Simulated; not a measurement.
# Bands, cutoff and cost in G0W0 for GaSe (GaSe-type monolayer), part 2 of 2

How do accuracy and time trade against each other in G0W0 on GaSe (GaSe-type monolayer)?

G0W0 on PBE, plane waves, PAW. Known limits of the many-body steps: not at the basis limit; coarse mesh for a sheet; no spin-orbit coupling.

So far. Step 5 (1991 empty bands, screening to 165 eV): Against the run with 6×6×1 mesh, 1084 empty bands, screening to 110 eV, the gap moves by −0.03 eV.

### 6. Changing the k mesh: 3×3×1 mesh, 503 empty bands, screening to 66 eV

A second mesh at equal bands and cutoff isolates the sampling error. Bands and cutoff differ from the step before, so it is read against an earlier run that matches them.

Contents of input.yaml:

```yaml
crystal:
  lattice:
    - [3.8168490762, 0.0, 0.0]
    - [-1.9084245381, 3.3054882624, 0.0]
    - [0.0, 0.0, 32.8]
  atoms:
    - { symbol: Ga, position: [0.3333333333, 0.6666666667, 0.5376278316] }
    - { symbol: Ga, position: [0.3333333333, 0.6666666667, 0.4623721684] }
    - { symbol: Se, position: [0.6666666667, 0.3333333333, 0.5733198863] }
    - { symbol: Se, position: [0.6666666667, 0.3333333333, 0.4266801137] }
  periodic: [true, true, false]
kpoints:
  mp_grid: { grid: [3, 3, 1] }
hamiltonian:
  xc: pbe
scf:
  occupations: { method: fixed }
gw:
  n_empty_bands: 503
  ecut_chi: 66.0
  qp_bands: [v2, c2]
  qp_kpoints: band_edges
  screening: { model: contour_deformation }
```

Started as:

```console
> dft run input.yaml --threads 3 --pin off --max-ram 92160MiB --backend cuda --events-out ev --progress --plain --runs-dir out --devices 1 --max-vram 13GiB
```

Numbers of over 12 decimals in the logs are rounded to 6 here.

Output:

```text
GPUs: using 1 of 1 available (devices: 1).
[...]
GPU FFT provider: cuFFT
GPU libraries: cuBLAS 13.8.2, cuFFT 12.4.0, cuSOLVER 12.3.4
Crystal: 4 atoms, lattice volume = 413.823 Å³
Basis set: ecut = 420 eV, 8089 PW (Γ)
Bands: 35, of which v1, the nominal top of the filled ones, is band 29 counted from 1 (28 counted from 0)
Symmetry: 12 space group operations
[...]
k-points: 3 of 9 (time reversal used)
[...]
0    30     -3.9294    -9.9200    -3.4781   -13.8813  0.7542    -3.4406    -3.4461  root
     0    31     -2.9312    -8.3931    -4.0499   -12.9708  0.7480    -2.3933    -2.4035  root
     1    28     -7.1248   -17.9230     2.3855   -15.0103  0.7194    -7.6615    -7.6519  root
     1    29     -6.2746   -15.8620     1.6232   -13.8165  0.7358    -6.7016    -6.6969  root
     1    30     -3.2856    -7.2330    -3.6256   -11.1142  0.7575    -3.0284    -3.0300  root
     1    31     -3.1334    -9.7759    -3.5908   -13.8789  0.7486    -2.6144    -2.6213  root
[key lines of the parts left out:]
SCF converged after 7 iterations
Free energy (F): -18506.136591 eV
Fermi energy:    -5.821196 eV
```

Elapsed: 15 s, on 1 × NVIDIA H100 80GB HBM3 (shared by 6 runs) with 3 threads of AMD EPYC 7R13 (Zen 3), shared host; peak memory 1.6 GiB; 13 s of CPU time.

Numbers from this step:

| Property | Result |
| --- | --- |
| bands summed | 532 |
| plane waves in the screening matrix | 541 |
| G0W0 gap on the mesh | 2.702 eV |
| k of the valence top | 0, 0, 0 |
| k of the conduction bottom | 0, 0, 0 |
| starting gap on the mesh | 1.892 eV |
| least direct G0W0 gap on the computed points | 2.702 eV |

Against the run with 6×6×1 mesh, 503 empty bands, screening to 66 eV, the gap moves by −0.52 eV, while the start moved by +0.08 eV. A band edge is found at another k point on this mesh.

### 7. Changing the k mesh: 9×9×1 mesh, 503 empty bands, screening to 66 eV

Edit input.yaml of step 6 so:

```diff
@@ -12,3 +12,3 @@
 kpoints:
-  mp_grid: { grid: [3, 3, 1] }
+  mp_grid: { grid: [9, 9, 1] }
 hamiltonian:
```

Output:

```text
GPUs: using 1 of 1 available (devices: 1).
[...]
GPU FFT provider: cuFFT
GPU libraries: cuBLAS 13.8.2, cuFFT 12.4.0, cuSOLVER 12.3.4
Crystal: 4 atoms, lattice volume = 413.823 Å³
Basis set: ecut = 420 eV, 8089 PW (Γ)
Bands: 35, of which v1, the nominal top of the filled ones, is band 29 counted from 1 (28 counted from 0)
Symmetry: 12 space group operations
[...]
k-points: 12 of 81 (time reversal used)
[...]
1    31     -2.4067    -8.8235    -3.5757   -13.1215  0.7736    -1.6737    -1.6844  root
[...]
11    28     -7.3201   -15.4538     1.6190   -13.0613  0.7487    -8.1086    -8.0937  root
    11    29     -7.1825   -17.1378     2.2137   -14.1832  0.7272    -7.9412    -7.9234  root
    11    30     -3.1723    -6.9426    -3.1734   -10.4868  0.7802    -2.7991    -2.8015  root
    11    31     -2.5685   -10.1237    -3.4575   -14.4449  0.7648    -1.6885    -1.7048  root
[key lines of the parts left out:]
SCF converged after 7 iterations
Free energy (F): -18506.569732 eV
Fermi energy:    -5.803703 eV
```

Elapsed: 2.2 min, on 1 × NVIDIA H100 80GB HBM3 (shared by 6 runs) with 3 threads; peak memory 2.7 GiB; 3.8 min of CPU time.

This step gave:

- bands summed: 532
- plane waves in the screening matrix: 541
- G0W0 gap on the mesh: 3.271 eV
- k of the valence top: 0, 0.1111, 0
- k of the conduction bottom: 0, 0, 0
- starting gap on the mesh: 1.800 eV
- least direct G0W0 gap on the computed points: 3.373 eV

Against the run with 3×3×1 mesh, 503 empty bands, screening to 66 eV, the gap moves by +0.57 eV, while the start moved by −0.09 eV. A band edge is found at another k point on this mesh.

### 8. Side by side

Times are wall times on 1 × NVIDIA H100 80GB HBM3 (shared by 6 runs) with 3 threads of AMD EPYC 7R13 (Zen 3), shared host, good to a factor of about two.

| mesh | files | frequency | bands summed | cutoff (eV) | start (eV) | G0W0 (eV) | time | host memory (GiB) |
| --- | --- | --- | --- | --- | --- | --- | --- | --- |
| 6×6×1 | default PAW | contour deformation | 207 | 33 | 1.813 | 3.170 | 21 s | 1.4 |
| 6×6×1 | default PAW | contour deformation | 532 | 66 | 1.813 | 3.218 | 42 s | 2.1 |
| 6×6×1 | default PAW | contour deformation | 1113 | 110 | 1.813 | 3.203 | 56 s | 3.8 |
| 6×6×1 | default PAW | contour deformation | 2020 | 165 | 1.813 | 3.177 | 3.2 min | 7.8 |
| 3×3×1 | default PAW | contour deformation | 532 | 66 | 1.892 | 2.702 | 15 s | 1.6 |
| 9×9×1 | default PAW | contour deformation | 532 | 66 | 1.800 | 3.271 | 2.2 min | 2.7 |

The parts of the quasiparticle energy at the two band edges (eV; QP = start + Σx + Σc − Vxc):

| run | edge | start | Σx | Σc | Vxc | Z | QP |
| --- | --- | --- | --- | --- | --- | --- | --- |
| 207 bands | valence top | -5.81 | -15.98 | 1.70 | -13.93 | 0.76 | -6.17 |
| 207 bands | conduction bottom | -4.00 | -10.19 | -2.73 | -13.92 | 0.78 | -3.00 |
| 532 bands | valence top | -5.81 | -15.98 | 1.38 | -13.93 | 0.75 | -6.49 |
| 532 bands | conduction bottom | -4.00 | -10.19 | -3.00 | -13.92 | 0.78 | -3.27 |
| 1113 bands | valence top | -5.81 | -15.98 | 1.18 | -13.93 | 0.75 | -6.69 |
| 1113 bands | conduction bottom | -4.00 | -10.19 | -3.22 | -13.92 | 0.78 | -3.49 |
| 2020 bands | valence top | -5.81 | -15.98 | 1.06 | -13.93 | 0.75 | -6.81 |
| 2020 bands | conduction bottom | -4.00 | -10.19 | -3.36 | -13.92 | 0.78 | -3.63 |

### 9. Outcome

```yaml
207_bands_33_ev: 3.170 eV
532_bands_66_ev: 3.218 eV
1113_bands_110_ev: 3.203 eV
2020_bands_165_ev: 3.177 eV
estimated_limit_in_bands_and_cutoff: 3.15 eV
mesh_and_start: 6×6×1, PBE
```

In words: A line in one over the bands through the two highest rungs gives 3.15 eV, −0.03 eV from the top rung; the pair below gives 3.19 eV, in fair agreement. The rungs stand 0.02 eV (207 bands), 0.07 eV (532 bands), 0.06 eV (1113 bands) and 0.03 eV (2020 bands) from it. From 207 to 2020 bands the gap moves by +0.01 eV while the time grows 9.1-fold. Σc changes by −0.64 eV at the valence top and −0.63 eV at the conduction bottom, so the levels themselves move more than the gap between them. On the 3×3×1 mesh in place of 6×6×1 the gap differs by −0.52 eV, of which +0.08 eV is already in the start. On the 9×9×1 mesh in place of 6×6×1 the gap differs by +0.05 eV, of which −0.01 eV is already in the start. The mesh in the plane is coarse for a sheet; gap and any exciton binding can still move on denser ones. The many-body steps are scalar-relativistic: spin-orbit coupling is not in them.

[Paths, hosts, dates, memory and timing lines, banners, echoed tables and standing remarks are left out of the program output.]

[Logs are printed without paths, hosts, clocks, repeated set-up lines and the standing remarks that a program may print on its own settings, such as how far it seeks lower states.]

[Runs of the session that timed out or met a known fault of the program may be left out.]

[Cells called generated may have been cut or substituted from an entry of the Crystallography Open Database or the Materials Project.]

[Hosts, paths, dates, database ids (printed as entryN), source tags and the programs' standing remarks are cut or masked in the printed files.]
